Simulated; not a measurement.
# The stack of 1T-HfSTe under silicene, shifted by a third of the diagonal under a gate

Aim: charge, voltage and capacitance of the stack of 1T-HfSTe under silicene, shifted by a third of the diagonal in a field-effect set-up.

Method: plane-wave DFT, PBEsol-D3(BJ), built-in PAW.

### 1. Starting point

The cell holds 5 atoms: 1 Te, 1 Hf, 1 S and 2 Si. Its edges and angles: a = 3.838 Å, b = 3.837 Å, c = 44.829 Å, α = 90.0°, β = 90.0°, γ = 120.0°. Regions: layer 1: 1T-HfSTe, 3 atoms (1 Te, 1 Hf and 1 S); layer 2: silicene, 2 atoms (2 Si). Vacuum lies along c.

### 2. Relaxation

The starting cell is a guess, so the in-plane lattice and the atoms are relaxed first, with the slab cut off from its images along the normal.

input.yaml reads:

```yaml
crystal:
  lattice:
    - [3.8375, 0.0, 0.0]
    - [-1.91875, 3.323372487, 0.0]
    - [0.0, 0.0, 44.8292423693]
  atoms:
    - { symbol: Te, position: [0.6666666667, 0.3333333333, 0.422715152] }
    - { symbol: Hf, position: [0.0, 0.0, 0.4674659579] }
    - { symbol: S, position: [0.3333333333, 0.6666666667, 0.5003261528] }
    - { symbol: Si, position: [0.0, 0.0, 0.5672467574] }
    - { symbol: Si, position: [0.6666666667, 0.3333333333, 0.577284848] }
  periodic: [true, true, false]
kpoints:
  mp_grid: { grid: [12, 12, 1] }
hamiltonian:
  xc: pbesol
  dispersion: d3bj
scf:
  occupations: { method: fermi_dirac, width: 0.05 }
  convergence: { dr2_threshold: 1.0e-09 }
relax:
  f_tol: 0.004
  max_steps: 90
  cell: {}
output:
  write_potential: true
  write_density: true
  volumetric_format: npy
```

Run with:

```sh
$ dft run input.yaml --threads 4 --pin off --max-ram 12288MiB --backend cpu --events-out ev --progress --plain --runs-dir out
```

Numbers of over 12 decimals in the logs are rounded to 6 here.

Log:

```text
Warning: relax.cell: scf.convergence.dr2_threshold = 1e-9 eV is looser than the 1.74459634889e-10 eV advised for a relaxation that steers and ends on the stress (1e-10 eV for each atom of the cell: 5, times the square of relax.cell.stress_2d_tol = 0.05 N/m over 16.9 Å (the atoms' height at the walk's start and 5 Å past either face), 2.953e-2 GPa, over a crystal's default 0.05). What an SCF threshold leaves in a stress goes as its square root, and in the free energy as the threshold itself, and one threshold admits the most on a small cell: [figures from the program's tests cut] Set scf.convergence.dr2_threshold to 1.74459634889e-10 eV or tighter. [rest of the remark cut]
Engine: dft, aarch64-unknown-linux-gnu
Pseudopotentials: kind: paw
Pseudopotential: Te, paw, valence charge 16, recommended cutoff 420 eV (normal), Te.paw
Pseudopotential: Hf, paw, valence charge 26, recommended cutoff 420 eV (normal), Hf.paw
Pseudopotential: S, paw, valence charge 6, recommended cutoff 420 eV (normal), S.paw
Pseudopotential: Si, paw, valence charge 4, recommended cutoff 420 eV (normal), Si.paw
Functional definition: PBEsol
  exchange = pbesol_x
  correlation = pbesol_c
Crystal: 5 atoms, lattice volume = 571.727 Å³
Basis set: ecut = 420 eV, 11117 PW (Γ), exchange–correlation on 54×54×600 points (8 copies of the dense FFT grid, shifted against one another)
Bands: 34, of which v1, the nominal top of the filled ones, is band 28 counted from 1 (27 counted from 0)
Symmetry: 6 space group operations
Space group: P3m1 (ITA 156), of the structure as read, at distance tolerance 8.3e-5 Å
k-points: 19 of 144 (time reversal used)
Non-local potential: Te, projectors of the file, l = 0: 2, l = 1: 2, l = 2: 2, l = 3: 2
Non-local potential: Hf, projectors of the file, l = 0: 3, l = 1: 2, l = 2: 2, l = 3: 3
Non-local potential: S, projectors of the file, l = 0: 2, l = 1: 2, l = 2: 2
Non-local potential: Si, projectors of the file, l = 0: 2, l = 1: 2, l = 2: 2
PAW form: soft (Blöchl's): semilocal exchange-correlation on the pseudo side does not see the compensation charge
PAW frozen core: Te, regenerated for the run's functional, and the local potential with it (the file was generated under x = pbe(κ = 0.804, μ = 0.219515), c = pbe(β = 0.066725))
PAW frozen core: Hf, regenerated for the run's functional, and the local potential with it (the file was generated under x = pbe(κ = 0.804, μ = 0.219515), c = pbe(β = 0.066725))
PAW frozen core: S, regenerated for the run's functional, and the local potential with it (the file was generated under x = pbe(κ = 0.804, μ = 0.219515), c = pbe(β = 0.066725))
PAW frozen core: Si, regenerated for the run's functional, and the local potential with it (the file was generated under x = pbe(κ = 0.804, μ = 0.219515), c = pbe(β = 0.066725))
PAW one-centre angular grid: Te, 590 points (default); XC on 64 Gauss nodes
PAW one-centre angular grid: Hf, 590 points (default); XC on 64 Gauss nodes
PAW one-centre angular grid: S, 110 points (default); XC on 64 Gauss nodes
PAW one-centre angular grid: Si, 110 points (default); XC on 64 Gauss nodes
Initial density: superposition of atomic densities (neutral atoms: chi_scale 0, normalization atom), corrected by the library's trained network
Initial wavefunctions: pseudopotential atomic-orbital guess
Functional: x = pbesol(κ = 0.804, μ = 0.123457), c = pbesol(β = 0.046)
SCF iter   1: F=—  HF=-24630.526941 eV  |F-HF|=—  |Δ(HF+E_count)|=         —  Δρ=2.63e-3  dr2=3.60e-1  ethr=1.77e-3  ⟨swp⟩=14.9  Hψ=4346  notcnv=0
preconditioner: auto → LDOS  [insulator: Δε(μ)=0.157 eV  Ē_g=10.158 eV  σ=0.050 eV  W_gap=0.51  n_scr=26 (ndim 8)  ℏωp=9.6 eV  f_vac=0.752  D(μ)=0.88/eV (n_scr^D=6)  ε∞_Penn≈1.9  β→1.0]
SCF iter   2: F=—  HF=-24630.568940 eV  |F-HF|=—  |Δ(HF+E_count)|=   4.20e-2  Δρ=3.47e-3  dr2=9.18e-1  ethr=6.43e-4  ⟨swp⟩=4.2  Hψ=1365  notcnv=0  defer=9  recentre
SCF iter   3: F=—  HF=-24630.499493 eV  |F-HF|=—  |Δ(HF+E_count)|=   6.94e-2  Δρ=7.45e-4  dr2=5.29e-2  ethr=6.43e-4  ⟨swp⟩=4.2  Hψ=1196  notcnv=0  defer=9
SCF iter   4: F=—  HF=-24630.496452 eV  |F-HF|=—  |Δ(HF+E_count)|=   3.04e-3  Δρ=2.10e-4  dr2=1.43e-3  ethr=9.44e-5  ⟨swp⟩=2.2  Hψ=1032  notcnv=0  defer=9
SCF iter   5: F=—  HF=-24630.496483 eV  |F-HF|=—  |Δ(HF+E_count)|=   3.02e-5  Δρ=6.58e-5  dr2=7.28e-5  ethr=2.55e-6  ⟨swp⟩=3.1  Hψ=1045  notcnv=0  defer=9
SCF iter   6: F=—  HF=-24630.496531 eV  |F-HF|=—  |Δ(HF+E_count)|=   4.84e-5  Δρ=2.43e-5  dr2=4.08e-6  ethr=1.30e-7  ⟨swp⟩=3.1  Hψ=1285  notcnv=0  defer=9
SCF iter   7: F=—  HF=-24630.496506 eV  |F-HF|=—  |Δ(HF+E_count)|=   2.51e-5  Δρ=9.20e-6  dr2=2.18e-6  ethr=7.28e-9  ⟨swp⟩=3.6  Hψ=1462  notcnv=0  defer=9
SCF iter   8: F=—  HF=-24630.496506 eV  |F-HF|=—  |Δ(HF+E_count)|=  3.86e-10  Δρ=2.32e-6  dr2=8.99e-8  ethr=3.89e-9  ⟨swp⟩=2.4  Hψ=857  notcnv=0  defer=9
SCF iter   9: F=—  HF=-24630.496506 eV  |F-HF|=—  |Δ(HF+E_count)|=   4.33e-8  Δρ=9.64e-7  dr2=7.66e-9  ethr=1.61e-10  ⟨swp⟩=3.6  Hψ=1480  notcnv=0  defer=9
SCF iter  10: F=—  HF=-24630.496506 eV  |F-HF|=—  |Δ(HF+E_count)|=   3.59e-8  Δρ=4.85e-7  dr2=4.11e-9  ethr=1.79e-12  ⟨swp⟩=12.7  Hψ=5323  notcnv=0
SCF iter  11: F=-24630.496506 eV  HF=-24630.496506 eV  |F-HF|=4.54e-9  |Δ(HF+E_count)|=   5.68e-9  Δρ=2.06e-7  dr2=2.80e-10  ethr=1.79e-12  ⟨swp⟩=8.6  Hψ=4588  notcnv=0
SCF 1 converged in 11 iterations: F = -24630.496506 eV  dr2 = 2.80e-10
  greatest PAW one-centre occupation: 0.998 electrons in one spin orbital (limit 2), on the Hf atom at site 1 (counted from 0), in its partial waves of l = 3
relax step   1: F+E_penalty+E_count = -24630.49650605 eV  Δ(F+E_penalty+E_count) = +0.000e0 eV  max|allowed force component| = 1.693e0 eV/Å  Δτ_max = 0.0000 Å  P = -6.373 N/m  Ω = 571.727 Å³  fix = [c, alpha, beta]  reactions: c +0.000 N/m  (11 SCF iters, accepted)
Crystal: 5 atoms, lattice volume = 563.172 Å³
Basis set: ecut = 420 eV, 10973 PW (Γ), exchange–correlation on 54×54×600 points (8 copies of the dense FFT grid, shifted against one another)
Initial density: handed on by an earlier stage of this run
Initial wavefunctions: those handed on with the density
iter 1 solved again at ethr=5.48e-4 eV; its pass at ethr=3.10e-3 eV (dr2=3.07e-1 eV) is discarded
SCF iter   1: F=—  HF=-24630.917975 eV  |F-HF|=—  |Δ(HF+E_count)|=         —  Δρ=4.14e-3  dr2=3.27e-1  ethr=5.48e-4  ⟨swp⟩=2.0  Hψ=4812  notcnv=0
preconditioner: auto → LDOS  [metal: Δε(μ)=0.087 eV  Ē_g=10.322 eV  σ=0.050 eV  W_gap=0.40  n_scr=26 (ndim 8)  ℏωp=9.6 eV  f_vac=0.756  D(μ)=0.77/eV (n_scr^D=6)  β→1.0]
[...]
SCF iter  10: F=-24630.913540 eV  HF=-24630.913540 eV  |F-HF|=1.26e-8  |Δ(HF+E_count)|=   4.14e-8  Δρ=3.78e-7  dr2=6.01e-10  ethr=1.79e-12  ⟨swp⟩=12.8  Hψ=5659  notcnv=0
SCF 3 converged in 10 iterations: F = -24630.913540 eV  dr2 = 6.01e-10
relax step   3: F+E_penalty+E_count = -24630.91353962 eV  Δ(F+E_penalty+E_count) = -5.924e-2 eV  max|allowed force component| = 1.566e-1 eV/Å  Δτ_max = 0.1930 Å  P = -0.348 N/m  Ω = 553.853 Å³  energy of the carried Pulay correction = +6.376e-4 eV  fix = [c, alpha, beta]  reactions: c -0.000 N/m  (10 SCF iters, accepted)
[...]
relax step   4: F+E_penalty+E_count = -24630.91745378 eV  Δ(F+E_penalty+E_count) = -3.914e-3 eV  max|allowed force component| = 1.051e-1 eV/Å  Δτ_max = 0.1257 Å  P = +0.358 N/m  Ω = 549.120 Å³  energy of the carried Pulay correction = +8.098e-4 eV  fix = [c, alpha, beta]  reactions: c +0.000 N/m  (10 SCF iters, accepted)
[...]
relax step   5: F+E_penalty+E_count = -24630.91927372 eV  Δ(F+E_penalty+E_count) = -1.820e-3 eV  max|allowed force component| = 1.298e-1 eV/Å  Δτ_max = 0.0636 Å  P = -0.084 N/m  Ω = 548.791 Å³  energy of the carried Pulay correction = +8.218e-4 eV  fix = [c, alpha, beta]  reactions: c -0.000 N/m  (10 SCF iters, accepted)
[...]
relax step   6: F+E_penalty+E_count = -24630.92167287 eV  Δ(F+E_penalty+E_count) = -2.399e-3 eV  max|allowed force component| = 1.172e-2 eV/Å  Δτ_max = 0.0388 Å  P = -0.064 N/m  Ω = 550.382 Å³  energy of the carried Pulay correction = +7.637e-4 eV  fix = [c, alpha, beta]  reactions: c -0.000 N/m  (9 SCF iters, accepted)
[...]
relax step   7: F+E_penalty+E_count = -24630.92175000 eV  Δ(F+E_penalty+E_count) = -7.714e-5 eV  max|allowed force component| = 9.407e-3 eV/Å  Δτ_max = 0.0038 Å  P = -0.015 N/m  Ω = 549.844 Å³  energy of the carried Pulay correction = +7.834e-4 eV  fix = [c, alpha, beta]  reactions: c -0.000 N/m  (8 SCF iters, accepted)
[...]
relax step   8: F+E_penalty+E_count = -24630.92176023 eV  Δ(F+E_penalty+E_count) = -1.023e-5 eV  max|allowed force component| = 1.887e-3 eV/Å  Δτ_max = 0.0006 Å  P = +0.005 N/m  Ω = 549.728 Å³  energy of the carried Pulay correction = +7.876e-4 eV  fix = [c, alpha, beta]  reactions: c +0.000 N/m  (6 SCF iters, accepted)
Initial wavefunctions: pseudopotential atomic-orbital guess (no wavefunctions were taken with the density)
iter 1 solved again at ethr=4.56e-7 eV; its pass at ethr=3.10e-3 eV (dr2=2.55e-4 eV) is discarded
SCF iter   1: F=—  HF=-24630.920990 eV  |F-HF|=—  |Δ(HF+E_count)|=         —  Δρ=1.56e-5  dr2=1.82e-7  ethr=4.56e-7  ⟨swp⟩=5.3  Hψ=7331  notcnv=0
eigensolver tolerance schedule: the retry pair's looser diagonalisation over-reported the residual by 1401.91 of it (diagonalisation noise at 0.26 of the residual, at the tolerance the schedule requests for it); recorded, not acted on — ethr = c·dr2/N_el stays at c = 1.0e-1
SCF iter   2: F=—  HF=-24630.921012 eV  |F-HF|=—  |Δ(HF+E_count)|=   2.20e-5  Δρ=1.27e-5  dr2=7.63e-7  ethr=3.25e-10  ⟨swp⟩=5.1  Hψ=2309  notcnv=0
SCF iter   3: F=—  HF=-24630.921011 eV  |F-HF|=—  |Δ(HF+E_count)|=   1.35e-6  Δρ=4.48e-6  dr2=1.99e-7  ethr=3.25e-10  ⟨swp⟩=3.3  Hψ=1517  notcnv=0
SCF iter   4: F=—  HF=-24630.921011 eV  |F-HF|=—  |Δ(HF+E_count)|=   4.55e-8  Δρ=1.38e-6  dr2=1.04e-7  ethr=3.25e-10  ⟨swp⟩=3.0  Hψ=1516  notcnv=0
SCF iter   5: F=—  HF=-24630.921011 eV  |F-HF|=—  |Δ(HF+E_count)|=   8.39e-9  Δρ=4.28e-7  dr2=1.66e-9  ethr=1.86e-10  ⟨swp⟩=2.2  Hψ=757  notcnv=0
SCF iter   6: F=-24630.921011 eV  HF=-24630.921011 eV  |F-HF|=5.97e-10  |Δ(HF+E_count)|=   1.47e-9  Δρ=1.94e-7  dr2=2.43e-10  ethr=1.79e-12  ⟨swp⟩=16.3  Hψ=5759  notcnv=0
SCF 9 converged in 6 iterations: F = -24630.921011 eV  dr2 = 2.43e-10
relax step   9: F+E_penalty+E_count = -24630.92101091 eV  Δ(F+E_penalty+E_count) = +7.493e-4 eV  max|allowed force component| = 2.034e-3 eV/Å  Δτ_max = 0.0000 Å  P = +0.001 N/m  Ω = 549.728 Å³  fix = [c, alpha, beta]  reactions: c +0.000 N/m  stress off target by 1.31e-3 N/m on what of the cell is left free  SCF on the basis re-selected at this cell (its energy is not comparable with the rows above)  (6 SCF iters)
basis re-selected at this cell: Δ(F+E_penalty+E_count) = +7.493e-4 eV, ΔP = -0.004 N/m vs the last step (what re-selecting the basis moved, of the pressure what is left beyond the Pulay correction that the steps carried, after the strain that the cell walked since its last selection, with what the two solves' SCF thresholds leave and, on support functions, any second-order correction that the steps lacked; it is no m [...]
WARN: The output density's exchange-correlation potential varies sharply where the density is thin. Do not read a vacuum level from v_tot or v_xc, or from such a field of the output density. On a cell that repeats whose density bears no net charge and no dipole along the vacuum's axis use v_es (v_loc + v_h of the components); under efield.dipole_correction with no amplitude use v_es + v_field, which holds any externa [...]
SCF converged after 6 iterations
Free energy (F): -24630.921011 eV
Harris-Foulkes:  -24630.921011 eV  (|F-HF|=5.97e-10)
Internal energy: -24630.915182 eV  (E = F + TS)
E sigma→0 (E₀):  -24630.918096 eV
Entropy (-TS):   -0.005829 eV (-1.166 meV/atom)
Fermi energy:    -4.748842 eV
--- Per-component energies (eV) ---
  E_band       = -1250.393017
  E_kinetic    = 789.700782
  E_local      = -216268.151978  (includes V_loc(G=0)·N_el)
  E_nonlocal   = -1464.271450
  E_hartree    = 107605.286963
  E_xc         = -625.624032
  E_vxc        = -549.850127  (∫ρ·V_xc dr)
  E_paw        = -12973.154207  (= ΣΔE_a)
  E_vpaw       = 1031.606656  (= ΣTr[D̂ρ^β])
  E_aug_tail   = -0.000164  (compensation charges beyond the density's cutoff)
  E_ewald      = 98304.937133
  E_disp       = -1.389206  (pairwise vdW)
  E_core_change = 1.750977  (= ΣΔE_core)
  E_smearing   = -0.005829  (= −TS)
  E_closure    = 0.000000  (closes the sum)
  Σ components = -24630.921011   (vs F -24630.921011, Δ=0.00e0)
--- Forces (eV/Å), atoms counted from 1 ---
  atom   1  Te    -0.00000000    -0.00000000    -0.00017896
  atom   2  Hf     0.00000000     0.00000000    -0.00172256
  atom   3  S      0.00000000     0.00000000     0.00203478
  atom   4  Si    -0.00000000     0.00000000    -0.00020509
  atom   5  Si     0.00000000     0.00000000     0.00007345
  max |Σ_I F_I| component: 1.62e-6 eV/Å
--- 2D stress c σ (N/m, compression-positive) ---
        0.001308       0.000000       0.000000
       -0.000000       0.001308       0.000000
        0.000000       0.000000       0.000000
  P = ½ c Tr σ = 0.0013 N/m
--- Band table (eV; the first three rows and the last of 19) ---
  k-point 0: bands = [... 24 lower, -5.4909, -5.4909, -4.5035, -4.5035, -3.9697, -3.9697, -3.1961, -2.1216, ... 2 higher]
  k-point 1: bands = [... 24 lower, -6.0950, -5.6606, -5.2765, -4.8762, -3.8894, -3.5627, -2.9365, -2.0892, ... 2 higher]
  k-point 2: bands = [... 24 lower, -6.6398, -6.0642, -6.0333, -5.3326, -4.1011, -3.0436, -2.7816, -2.2464, ... 2 higher]
  k-point 18: bands = [... 24 lower, -7.8127, -7.6354, -7.2055, -4.9007, -4.7453, -2.9581, -2.9467, -2.6426, ... 2 higher]
  the weakly bound empty levels are not read free of the cell's end (no_gap_told)
--- Relaxed structure (8 steps of the walk, 8 accepted, 1 SCFs on fresh bases) ---
  F+E_penalty+E_count = -24630.92101091 eV   max|allowed force component| = 2.034e-3 eV/Å   (the final SCF, on the basis selected at the relaxed cell)
  cell:  # Å, volume = 549.7276 Å³
    - [3.762944, 0, 0]
    - [-1.881472, 3.258805, 0]
    - [0, 0, 44.8292423693]
  atoms:
    - { symbol: Te, position: [0.666667, 0.333333, 0.429571] }
    - { symbol: Hf, position: [1.5543122343879768e-17, -8.881784196952786e-17, 0.471547] }
    - { symbol: S, position: [0.333333, 0.666667, 0.499874] }
    - { symbol: Si, position: [1.5543122343879787e-17, -8.881784196952782e-17, 0.560453] }
    - { symbol: Si, position: [0.666667, 0.333333, 0.573594] }
```

Elapsed: 86 s, on 4 threads of Arm Neoverse V2, shared host; peak memory 1.1 GiB; 5.6 min of CPU time.

Relaxation path:

| step | energy less that of the first step (eV) | largest force component (eV/Å) | volume (Å³) |
| --- | --- | --- | --- |
| 1 | 0.0000 | 1.6927 | 571.73 |
| 2 | -0.3578 | 0.1949 | 563.17 |
| 3 | -0.4170 | 0.1566 | 553.85 |
| 4 | -0.4209 | 0.1051 | 549.12 |
| 5 | -0.4228 | 0.1298 | 548.79 |
| 6 | -0.4252 | 0.0117 | 550.38 |
| 7 | -0.4252 | 0.0094 | 549.84 |
| 8 | -0.4253 | 0.0019 | 549.73 |
| 9* | -0.4245 | 0.0020 | 549.73 |

Relaxation steps marked * repeat the geometry before them on a plane-wave basis chosen anew for their cell, so energy and pressure can jump there.

The run keeps the 6 symmetry operations that it works with, so distortions that break them were not tested.

| cell as run | before | after | change |
| --- | --- | --- | --- |
| a (Å) | 3.838 | 3.763 | -1.9 % |
| b (Å) | 3.837 | 3.763 | -1.9 % |

The atoms that moved most (Å, along periodic axes as changes of fractional coordinates times the final cell, across vacuum about the mean position):

| atom | dx | dy | dz | length |
| --- | --- | --- | --- | --- |
| Te1 | 0.000 | 0.000 | 0.307 | 0.307 |
| Si4 | 0.000 | 0.000 | -0.305 | 0.305 |
| Hf2 | 0.000 | 0.000 | 0.183 | 0.183 |
| Si5 | 0.000 | 0.000 | -0.165 | 0.165 |
| S3 | 0.000 | 0.000 | -0.020 | 0.020 |

Numbers from this step:

| Item | Value |
| --- | --- |
| energy at zero smearing | -24630.9181 eV |

The lattice constant a goes from 3.838 to 3.763 Å.

[end of part 1 of 4]

[Logs are printed without paths, hosts, clocks, repeated set-up lines and the standing remarks that a program may print on its own settings, such as how far it seeks lower states.]

[Hosts, paths, dates, database ids (printed as entryN), source tags and the programs' standing remarks are cut or masked in the printed files.]

[Maps of the electrostatic potential energy from the program leave out the sawtooth potential of an applied field or a dipole correction, so their vacuum need not be flat; planar profiles and work functions include it.]
